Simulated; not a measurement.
## I(V) of Li(100) / 5 layers CaO / Li(100)

Wanted: I(V), the biased transmission and the potential profile of Li(100) / 5 layers CaO / Li(100).

Method: plane-wave DFT, PBE+D3(BJ), PAW files; relaxation of a short slab with its lowest layers held, in the first sound run; inputs show where later runs differ.

### 1. The starting structure

The cell holds 18 atoms: 8 Li, 5 O and 5 Ca. Cell: a = 3.510 Å, b = 3.510 Å, c = 39.655 Å, α = 90.0°, β = 90.0°, γ = 90.0°. It derives from CaO and Li. Vacuum lies along c.

### 2. Relaxing the junction's middle

The distances at the junction aren't known in advance. A short slab of four layers a side finds them cheaply; its lowest layers are held. D3(BJ) dispersion is added in case the barrier binds weakly; it also acts between the metal's atoms, where it tends to overbind.

 

Contents of input.yaml:

```yaml
crystal:
  lattice:
    - [3.51, 0.0, 0.0]
    - [0.0, 3.51, 0.0]
    - [0.0, 0.0, 39.6553880702]
  atoms:
    - { symbol: Li, position: [0.5, 0.5, 0.151303525] }
    - { symbol: Li, position: [0.0, 0.0, 0.1955598061] }
    - { symbol: Li, position: [0.5, 0.5, 0.2398160871] }
    - { symbol: Li, position: [0.0, 0.0, 0.2840723682] }
    - { symbol: O, position: [0.0, 0.0, 0.3445906155] }
    - { symbol: Ca, position: [0.5, 0.5, 0.3445906155] }
    - { symbol: O, position: [0.5, 0.5, 0.4033823671] }
    - { symbol: Ca, position: [0.0, 0.0, 0.4033823671] }
    - { symbol: O, position: [0.0, 0.0, 0.4621741188] }
    - { symbol: Ca, position: [0.5, 0.5, 0.4621741188] }
    - { symbol: O, position: [0.5, 0.5, 0.5209658704] }
    - { symbol: Ca, position: [0.0, 0.0, 0.5209658704] }
    - { symbol: O, position: [0.0, 0.0, 0.579757622] }
    - { symbol: Ca, position: [0.5, 0.5, 0.579757622] }
    - { symbol: Li, position: [0.0, 0.0, 0.6402758693] }
    - { symbol: Li, position: [0.5, 0.5, 0.6845321504] }
    - { symbol: Li, position: [0.0, 0.0, 0.7287884314] }
    - { symbol: Li, position: [0.5, 0.5, 0.7730447125] }
kpoints:
  mp_grid: { grid: [7, 7, 1] }
hamiltonian:
  xc: pbe
  dispersion: d3bj
scf:
  occupations: { method: fermi_dirac, width: 0.1 }
relax:
  f_tol: 0.03
  max_steps: 80
  constraints: [{ sites: [0, 1] }]
output:
  write_potential: true
  write_density: true
  volumetric_format: npy
```

Started as:

```
dft run input.yaml --threads 8 --pin off --max-ram 14336MiB --backend cpu --events-out ev --progress --plain --runs-dir out
```

Numbers of over 12 decimals in the logs are rounded to 6 here.

Output:

```text
Warning: crystal.symmetry: narrowed to the stabiliser of the relax constraints — unitary ops 16 → 8; lowered at sites 0, 1, 16, 17 (the operations that carried what is held of a site onto what its image site leaves free; the constrained walk keeps no symmetry that its constraints do not admit)
Engine: dft, aarch64-unknown-linux-gnu
Pseudopotentials: kind: paw
Pseudopotential: Li, paw, valence charge 3, recommended cutoff 420 eV (normal), Li.paw
Pseudopotential: O, paw, valence charge 6, recommended cutoff 420 eV (normal), O.paw
Pseudopotential: Ca, paw, valence charge 10, recommended cutoff 420 eV (normal), Ca.paw
Functional definition: PBE
  parameter kappa = 0.804
  parameter beta = 0.066725
  exchange = pbe_x(kappa = kappa, mu = beta*pi^2/3)
  correlation = pbe_c(beta = beta)
Crystal: 18 atoms, lattice volume = 488.558 Å³
Basis set: ecut = 420 eV, 9529 PW (Γ), exchange–correlation on 48×48×540 points (8 copies of the dense FFT grid, shifted against one another)
Bands: 70, of which v1, the nominal top of the filled ones, is band 52 counted from 1 (51 counted from 0)
Symmetry: 8 space group operations
k-points: 10 of 49
Non-local potential: Li, projectors of the file, l = 0: 3, l = 1: 2, l = 2: 1
Non-local potential: O, projectors of the file, l = 0: 2, l = 1: 2, l = 2: 1
Non-local potential: Ca, projectors of the file, l = 0: 3, l = 1: 2, l = 2: 2
PAW form: soft (Blöchl's): semilocal exchange-correlation on the pseudo side does not see the compensation charge
PAW one-centre angular grid: Li, 110 points (default); XC on 64 Gauss nodes
PAW one-centre angular grid: O, 110 points (default); XC on 64 Gauss nodes
PAW one-centre angular grid: Ca, 110 points (default); XC on 64 Gauss nodes
Initial density: superposition of atomic densities (neutral atoms: chi_scale 0, normalization atom), corrected by the library's trained network
Initial wavefunctions: pseudopotential atomic-orbital guess
Functional: x = pbe(κ = 0.804, μ = 0.219515), c = pbe(β = 0.066725)
SCF iter   1: F=—  HF=-13578.088830 eV  |F-HF|=—  |Δ(HF+E_count)|=         —  Δρ=1.92e-3  dr2=1.42e0  ethr=1.77e-3  ⟨swp⟩=12.5  Hψ=4117  notcnv=0  defer=11
preconditioner: auto → LDOS  [metal: Δε(μ)=0.104 eV  Ē_g=5.817 eV  σ=0.100 eV  W_gap=0.25  n_scr=86 (ndim 8)  ℏωp=10.4 eV  f_vac=0.307  D(μ)=5.10/eV (n_scr^D=16)  β→1.0]
SCF iter   2: F=—  HF=-13578.045836 eV  |F-HF|=—  |Δ(HF+E_count)|=   4.30e-2  Δρ=2.65e-3  dr2=8.36e-2  ethr=1.36e-3  ⟨swp⟩=4.2  Hψ=957  notcnv=0  defer=43
SCF iter   3: F=—  HF=-13578.035344 eV  |F-HF|=—  |Δ(HF+E_count)|=   1.05e-2  Δρ=1.73e-3  dr2=1.82e-2  ethr=8.04e-5  ⟨swp⟩=3.4  Hψ=1150  notcnv=0  defer=32
SCF iter   4: F=—  HF=-13578.032427 eV  |F-HF|=—  |Δ(HF+E_count)|=   2.92e-3  Δρ=7.17e-4  dr2=3.10e-3  ethr=1.75e-5  ⟨swp⟩=2.7  Hψ=1131  notcnv=0  defer=30
SCF iter   5: F=—  HF=-13578.032192 eV  |F-HF|=—  |Δ(HF+E_count)|=   2.35e-4  Δρ=4.45e-4  dr2=1.26e-3  ethr=2.98e-6  ⟨swp⟩=2.0  Hψ=869  notcnv=0  defer=30
SCF iter   6: F=—  HF=-13578.031991 eV  |F-HF|=—  |Δ(HF+E_count)|=   2.01e-4  Δρ=9.22e-5  dr2=7.61e-5  ethr=1.21e-6  ⟨swp⟩=2.0  Hψ=862  notcnv=0  defer=31
SCF iter   7: F=—  HF=-13578.032005 eV  |F-HF|=—  |Δ(HF+E_count)|=   1.43e-5  Δρ=5.66e-5  dr2=2.39e-5  ethr=2.16e-8  ⟨swp⟩=11.1  Hψ=5697  notcnv=0
SCF iter   8: F=-13578.032010 eV  HF=-13578.032012 eV  |F-HF|=2.53e-6  |Δ(HF+E_count)|=   7.10e-6  Δρ=3.36e-5  dr2=7.46e-6  ethr=2.16e-8  ⟨swp⟩=10.4  Hψ=5392  notcnv=0
SCF 1 converged in 8 iterations: F = -13578.032010 eV  dr2 = 7.46e-6
  greatest PAW one-centre occupation: 1.000 electrons in one spin orbital (limit 2), on the Li atom at site 0 (counted from 0), in its partial waves of l = 0
relax step   1: F+E_penalty+E_count = -13578.03200976 eV  Δ(F+E_penalty+E_count) = +0.000e0 eV  max|allowed force component| = 4.899e-1 eV/Å  Δτ_max = 0.0000 Å  (8 SCF iters, dr2 threshold 2.25e-5 eV, accepted)
Initial density: handed on by an earlier stage of this run
Initial wavefunctions: those handed on with the density
iter 1 solved again at ethr=1.04e-3 eV; its pass at ethr=3.10e-3 eV (dr2=1.08e0 eV) is discarded
SCF iter   1: F=—  HF=-13578.263555 eV  |F-HF|=—  |Δ(HF+E_count)|=         —  Δρ=3.59e-3  dr2=1.10e0  ethr=1.04e-3  ⟨swp⟩=1.4  Hψ=2727  notcnv=0  defer=29
preconditioner: auto → LDOS  [metal: Δε(μ)=0.018 eV  Ē_g=6.004 eV  σ=0.100 eV  W_gap=0.05  n_scr=86 (ndim 8)  ℏωp=10.4 eV  f_vac=0.311  D(μ)=5.19/eV (n_scr^D=16)  β→1.0]
SCF iter   2: F=—  HF=-13578.217185 eV  |F-HF|=—  |Δ(HF+E_count)|=   4.64e-2  Δρ=1.88e-3  dr2=5.99e-2  ethr=1.04e-3  ⟨swp⟩=3.6  Hψ=1031  notcnv=0  defer=35
SCF iter   3: F=—  HF=-13578.216149 eV  |F-HF|=—  |Δ(HF+E_count)|=   1.04e-3  Δρ=1.87e-3  dr2=4.53e-2  ethr=5.76e-5  ⟨swp⟩=3.5  Hψ=1526  notcnv=0  defer=37
SCF iter   4: F=—  HF=-13578.206514 eV  |F-HF|=—  |Δ(HF+E_count)|=   9.63e-3  Δρ=4.35e-4  dr2=4.06e-3  ethr=4.36e-5  ⟨swp⟩=2.3  Hψ=1000  notcnv=0  defer=35
SCF iter   5: F=—  HF=-13578.205670 eV  |F-HF|=—  |Δ(HF+E_count)|=   8.44e-4  Δρ=3.42e-4  dr2=7.40e-4  ethr=3.90e-6  ⟨swp⟩=2.2  Hψ=982  notcnv=0  defer=36
SCF iter   6: F=—  HF=-13578.205578 eV  |F-HF|=—  |Δ(HF+E_count)|=   9.19e-5  Δρ=1.19e-4  dr2=1.06e-4  ethr=7.12e-7  ⟨swp⟩=2.0  Hψ=857  notcnv=0  defer=35
SCF iter   7: F=—  HF=-13578.205575 eV  |F-HF|=—  |Δ(HF+E_count)|=   2.84e-6  Δρ=3.94e-5  dr2=1.69e-5  ethr=1.01e-7  ⟨swp⟩=2.0  Hψ=884  notcnv=0  defer=35
SCF iter   8: F=-13578.205577 eV  HF=-13578.205578 eV  |F-HF|=1.01e-6  |Δ(HF+E_count)|=   2.42e-6  Δρ=2.37e-5  dr2=4.01e-6  ethr=1.44e-8  ⟨swp⟩=10.0  Hψ=5336  notcnv=0
SCF 2 converged in 8 iterations: F = -13578.205577 eV  dr2 = 4.01e-6
relax step   2: F+E_penalty+E_count = -13578.20557675 eV  Δ(F+E_penalty+E_count) = -1.736e-1 eV  max|allowed force component| = 7.823e-1 eV/Å  Δτ_max = 0.1914 Å  (8 SCF iters, dr2 threshold 1.50e-5 eV, accepted)
iter 1 solved again at ethr=3.82e-4 eV; its pass at ethr=3.10e-3 eV (dr2=3.97e-1 eV) is discarded
SCF iter   1: F=—  HF=-13578.462371 eV  |F-HF|=—  |Δ(HF+E_count)|=         —  Δρ=4.31e-3  dr2=4.01e-1  ethr=3.82e-4  ⟨swp⟩=1.1  Hψ=2518  notcnv=0  defer=24
preconditioner: auto → LDOS  [metal: Δε(μ)=0.059 eV  Ē_g=6.058 eV  σ=0.100 eV  W_gap=0.15  n_scr=86 (ndim 8)  ℏωp=10.4 eV  f_vac=0.313  D(μ)=5.19/eV (n_scr^D=16)  β→1.0]
SCF iter   2: F=—  HF=-13578.449359 eV  |F-HF|=—  |Δ(HF+E_count)|=   1.30e-2  Δρ=6.19e-3  dr2=3.50e-1  ethr=3.82e-4  ⟨swp⟩=4.9  Hψ=1931  notcnv=0  defer=37
SCF iter   3: F=—  HF=-13578.375228 eV  |F-HF|=—  |Δ(HF+E_count)|=   7.41e-2  Δρ=1.97e-3  dr2=2.25e-2  ethr=3.36e-4  ⟨swp⟩=3.4  Hψ=1254  notcnv=0  defer=24
[...]
relax step   9: F+E_penalty+E_count = -13578.50897681 eV  Δ(F+E_penalty+E_count) = -2.145e-2 eV  max|allowed force component| = 9.755e-2 eV/Å  Δτ_max = 0.1980 Å  (10 SCF iters, dr2 threshold 2.01e-6 eV, accepted)
relax step  10: F+E_penalty+E_count = -13578.52563341 eV  Δ(F+E_penalty+E_count) = -1.666e-2 eV  max|allowed force component| = 1.452e-1 eV/Å  Δτ_max = 0.1933 Å  (9 SCF iters, dr2 threshold 9.52e-6 eV, accepted)
relax step  11: F+E_penalty+E_count = -13578.52893345 eV  Δ(F+E_penalty+E_count) = -3.300e-3 eV  max|allowed force component| = 1.694e-1 eV/Å  Δτ_max = 0.1905 Å  (7 SCF iters, dr2 threshold 2.11e-5 eV, accepted)
relax step  12: F+E_penalty+E_count = -13578.55666896 eV  Δ(F+E_penalty+E_count) = -2.774e-2 eV  max|allowed force component| = 1.409e-2 eV/Å  Δτ_max = 0.1945 Å  (8 SCF iters, dr2 threshold 2.87e-5 eV, accepted)
relax step  13: F+E_penalty+E_count = -13578.55668239 eV  Δ(F+E_penalty+E_count) = -1.344e-5 eV  max|allowed force component| = 1.385e-2 eV/Å  Δτ_max = 0.0000 Å  (6 SCF iters, accepted)
relax step  14: F+E_penalty+E_count = -13578.56565993 eV  Δ(F+E_penalty+E_count) = -8.978e-3 eV  max|allowed force component| = 2.893e-2 eV/Å  Δτ_max = 0.1977 Å  (12 SCF iters, accepted)
iter 1 solved again at ethr=5.22e-4 eV; its pass at ethr=3.10e-3 eV (dr2=5.43e-1 eV) is discarded
SCF iter   1: F=—  HF=-13578.588429 eV  |F-HF|=—  |Δ(HF+E_count)|=         —  Δρ=3.49e-3  dr2=5.49e-1  ethr=5.22e-4  ⟨swp⟩=1.0  Hψ=2669  notcnv=0  defer=32
preconditioner: auto → LDOS  [metal: Δε(μ)=0.087 eV  Ē_g=6.255 eV  σ=0.100 eV  W_gap=0.21  n_scr=86 (ndim 8)  ℏωp=10.4 eV  f_vac=0.360  D(μ)=4.61/eV (n_scr^D=16)  β→1.0]
SCF iter   2: F=—  HF=-13578.572500 eV  |F-HF|=—  |Δ(HF+E_count)|=   1.59e-2  Δρ=1.66e-3  dr2=5.52e-2  ethr=5.22e-4  ⟨swp⟩=1.4  Hψ=676  notcnv=0  defer=32
SCF iter   3: F=—  HF=-13578.568362 eV  |F-HF|=—  |Δ(HF+E_count)|=   4.14e-3  Δρ=1.14e-3  dr2=6.52e-3  ethr=5.31e-5  ⟨swp⟩=2.0  Hψ=893  notcnv=0  defer=32
SCF iter   4: F=—  HF=-13578.567388 eV  |F-HF|=—  |Δ(HF+E_count)|=   9.74e-4  Δρ=5.95e-4  dr2=1.99e-3  ethr=6.26e-6  ⟨swp⟩=2.0  Hψ=871  notcnv=0  defer=32
SCF iter   5: F=—  HF=-13578.567095 eV  |F-HF|=—  |Δ(HF+E_count)|=   2.93e-4  Δρ=1.70e-4  dr2=2.96e-4  ethr=1.92e-6  ⟨swp⟩=2.0  Hψ=857  notcnv=0  defer=32
SCF iter   6: F=—  HF=-13578.567079 eV  |F-HF|=—  |Δ(HF+E_count)|=   1.59e-5  Δρ=5.89e-5  dr2=6.22e-5  ethr=2.84e-7  ⟨swp⟩=2.0  Hψ=850  notcnv=0  defer=32
SCF iter   7: F=—  HF=-13578.566461 eV  |F-HF|=—  |Δ(HF+E_count)|=   6.18e-4  Δρ=2.21e-5  dr2=8.44e-6  ethr=5.98e-8  ⟨swp⟩=2.0  Hψ=1158  notcnv=0  defer=32
SCF iter   8: F=—  HF=-13578.566462 eV  |F-HF|=—  |Δ(HF+E_count)|=   1.65e-6  Δρ=1.91e-5  dr2=2.70e-6  ethr=8.12e-9  ⟨swp⟩=2.0  Hψ=880  notcnv=0  defer=32
SCF iter   9: F=—  HF=-13578.566462 eV  |F-HF|=—  |Δ(HF+E_count)|=   7.20e-8  Δρ=7.71e-6  dr2=7.15e-7  ethr=2.59e-9  ⟨swp⟩=2.0  Hψ=887  notcnv=0  defer=32
SCF iter  10: F=—  HF=-13578.566463 eV  |F-HF|=—  |Δ(HF+E_count)|=   1.75e-7  Δρ=2.59e-6  dr2=1.45e-7  ethr=6.88e-10  ⟨swp⟩=2.0  Hψ=845  notcnv=0  defer=32
SCF iter  11: F=-13578.566463 eV  HF=-13578.566463 eV  |F-HF|=1.90e-8  |Δ(HF+E_count)|=   5.96e-8  Δρ=2.78e-6  dr2=4.26e-8  ethr=9.62e-11  ⟨swp⟩=9.1  Hψ=3868  notcnv=0
SCF 15 converged in 11 iterations: F = -13578.566463 eV  dr2 = 4.26e-8
relax step  15: F+E_penalty+E_count = -13578.56646255 eV  Δ(F+E_penalty+E_count) = -8.026e-4 eV  max|allowed force component| = 1.962e-2 eV/Å  Δτ_max = 0.0776 Å  (11 SCF iters, accepted)
NSCF: frozen V_eff on 10 k-points
the band table was solved once a step of the walk had ended and its energy, with any forces and stress, was formed, with the checks that follow a solve (3829 applications of the Hamiltonian). They found nothing against the state; the energy, forces and stress were not computed again (output.eigenvalues in the input reference)
WARN: The output density's exchange-correlation potential varies sharply where the density is thin. Do not read a vacuum level from v_tot or v_xc, or from such a field of the output density. On a cell that repeats whose density bears no net charge and no dipole along the vacuum's axis use v_es (v_loc + v_h of the components); under efield.dipole_correction with no amplitude use v_es + v_field, which holds any externa [...]
SCF converged after 11 iterations
Free energy (F): -13578.566463 eV
Harris-Foulkes:  -13578.566463 eV  (|F-HF|=1.90e-8)
Internal energy: -13578.405780 eV  (E = F + TS)
E sigma→0 (E₀):  -13578.486121 eV
Entropy (-TS):   -0.160683 eV (-8.927 meV/atom)
Fermi energy:    2.421089 eV
--- Per-component energies (eV) ---
  E_band       = -1884.339704
  E_kinetic    = 2444.378737
  E_local      = -166443.960863  (includes V_loc(G=0)·N_el)
  E_nonlocal   = 291.112498
  E_hartree    = 81933.457898
  E_xc         = -1144.725331
  E_vxc        = -1442.309681  (∫ρ·V_xc dr)
  E_paw        = -5248.858677  (= ΣΔE_a)
  E_vpaw       = -600.489116  (= ΣTr[D̂ρ^β])
  E_aug_tail   = 0.012163  (compensation charges beyond the density's cutoff)
  E_ewald      = 74593.893869
  E_disp       = -3.716074  (pairwise vdW)
  E_smearing   = -0.160683  (= −TS)
  E_closure    = -0.000000  (closes the sum)
  Σ components = -13578.566463   (vs F -13578.566463, Δ=0.00e0)
--- Forces (eV/Å), atoms counted from 1 ---
  atom   1  Li     0.00000000     0.00000000     0.06185308
  atom   2  Li    -0.00000000     0.00000000    -0.06946879
  atom   3  Li    -0.00000000     0.00000000     0.00376850
  atom   4  Li    -0.00000000     0.00000000     0.01962076
  atom   5  O     -0.00000000     0.00000000    -0.00529700
  atom   6  Ca    -0.00000000     0.00000000     0.00655416
  atom   7  O     -0.00000000     0.00000000     0.00284219
  atom   8  Ca    -0.00000000     0.00000000    -0.00923135
  atom   9  O      0.00000000     0.00000000    -0.00122358
  atom  10  Ca    -0.00000000     0.00000000    -0.00274453
  atom  11  O     -0.00000000     0.00000000     0.00160474
  atom  12  Ca    -0.00000000     0.00000000    -0.00425059
  atom  13  O      0.00000000     0.00000000    -0.00234040
  atom  14  Ca     0.00000000     0.00000000    -0.00102513
  atom  15  Li     0.00000000     0.00000000     0.00206716
  atom  16  Li    -0.00000000     0.00000000    -0.00117755
  atom  17  Li    -0.00000000     0.00000000    -0.00135520
  atom  18  Li    -0.00000000     0.00000000    -0.00009086
  max |Σ_I F_I| component: 1.06e-4 eV/Å
--- Band table (eV; the first three rows and the last of 10) ---
  k-point 0: bands = [... 48 lower, -0.7318, -0.6912, 0.5057, 0.5356, 2.2587, 2.2897, 2.9196, 3.3206, ... 14 higher]
  k-point 1: bands = [... 48 lower, -0.5483, -0.5321, 0.6989, 0.7172, 2.4598, 2.4822, 3.4103, 3.7736, ... 14 higher]
  k-point 2: bands = [... 48 lower, -0.0204, -0.0130, 1.2273, 1.2353, 2.9181, 2.9303, 3.7084, 3.7122, ... 14 higher]
  k-point 9: bands = [... 48 lower, 2.2327, 2.2459, 2.7154, 2.7795, 3.2310, 3.3731, 3.4095, 3.7967, ... 14 higher]
--- Relaxed structure (15 steps of the walk, 15 accepted, 0 SCFs on fresh bases) ---
  F+E_penalty+E_count = -13578.56646255 eV   max|allowed force component| = 1.962e-2 eV/Å
  atoms:
    - { symbol: Li, position: [0.5, 0.5, 0.151304] }
    - { symbol: Li, position: [0.0, 0.0, 0.195560] }
    - { symbol: Li, position: [0.5, 0.5, 0.229398] }
    - { symbol: Li, position: [0, 0.0, 0.271098] }
    - { symbol: O, position: [0, 0.0, 0.319200] }
    - { symbol: Ca, position: [0.5, 0.5, 0.318776] }
    - { symbol: O, position: [0.5, 0.5, 0.377634] }
    - { symbol: Ca, position: [0, 0.0, 0.377857] }
    - { symbol: O, position: [0, 0.0, 0.437183] }
    - { symbol: Ca, position: [0.5, 0.5, 0.437179] }
    - { symbol: O, position: [0.5, 0.5, 0.496701] }
    - { symbol: Ca, position: [0, 0.0, 0.496503] }
    - { symbol: O, position: [0, 0.0, 0.555116] }
    - { symbol: Ca, position: [0.5, 0.5, 0.555527] }
    - { symbol: Li, position: [0, 0.0, 0.603137] }
    - { symbol: Li, position: [0.5, 0.5, 0.644934] }
    - { symbol: Li, position: [0, 0.0, 0.679365] }
    - { symbol: Li, position: [0.5, 0.5, 0.721687] }
```

Wall time 82 s (8 threads of Arm Neoverse V2, shared host); peak memory 1.6 GiB.

The steps of the relaxation:

| step | energy less that of the first step (eV) | largest force component (eV/Å) |
| --- | --- | --- |
| 1 | 0.0000 | 0.4899 |
| 2 | -0.1736 | 0.7823 |
| 3 | -0.3392 | 0.1325 |
| 4 | -0.3779 | 0.0742 |
| 5 | -0.4043 | 0.0641 |
| 6 | -0.4242 | 0.0476 |
| 7 | -0.4398 | 0.0322 |
| 8 | -0.4555 | 0.0662 |
| 9 | -0.4770 | 0.0975 |
| 10 | -0.4936 | 0.1452 |
| 11 | -0.4969 | 0.1694 |
| 12 | -0.5247 | 0.0141 |
| 13 | -0.5247 | 0.0139 |
| 14 | -0.5336 | 0.0289 |
| 15 | -0.5345 | 0.0196 |

The atoms that moved most (Å):

| atom | dx | dy | dz | length |
| --- | --- | --- | --- | --- |
| Li18 | 0.000 | 0.000 | -2.037 | 2.037 |
| Li17 | 0.000 | 0.000 | -1.960 | 1.960 |
| Li16 | 0.000 | 0.000 | -1.570 | 1.570 |
| Li15 | 0.000 | 0.000 | -1.473 | 1.473 |
| Ca6 | 0.000 | 0.000 | -1.024 | 1.024 |
| O7 | 0.000 | 0.000 | -1.021 | 1.021 |
| Ca8 | 0.000 | 0.000 | -1.012 | 1.012 |
| O5 | 0.000 | 0.000 | -1.007 | 1.007 |

This step gave:

```yaml
free_energy: -13578.5665 eV
energy_at_zero_smearing: -13578.4861 eV
fermi_energy: 2.421 eV
```

One spacing between layers goes from 1.75 Å at the start to 1.34 Å. The largest force component on a free atom ends at 0.020 eV/Å, under the tolerance of 0.03, after 15 steps.

(Continued in part 2 of 2.)

[Logs are printed without paths, hosts, clocks, repeated set-up lines and the standing remarks that a program may print on its own settings, such as how far it seeks lower states.]

[Hosts, paths, dates, database ids (printed as entryN), source tags and the programs' standing remarks are cut or masked in the printed files.]
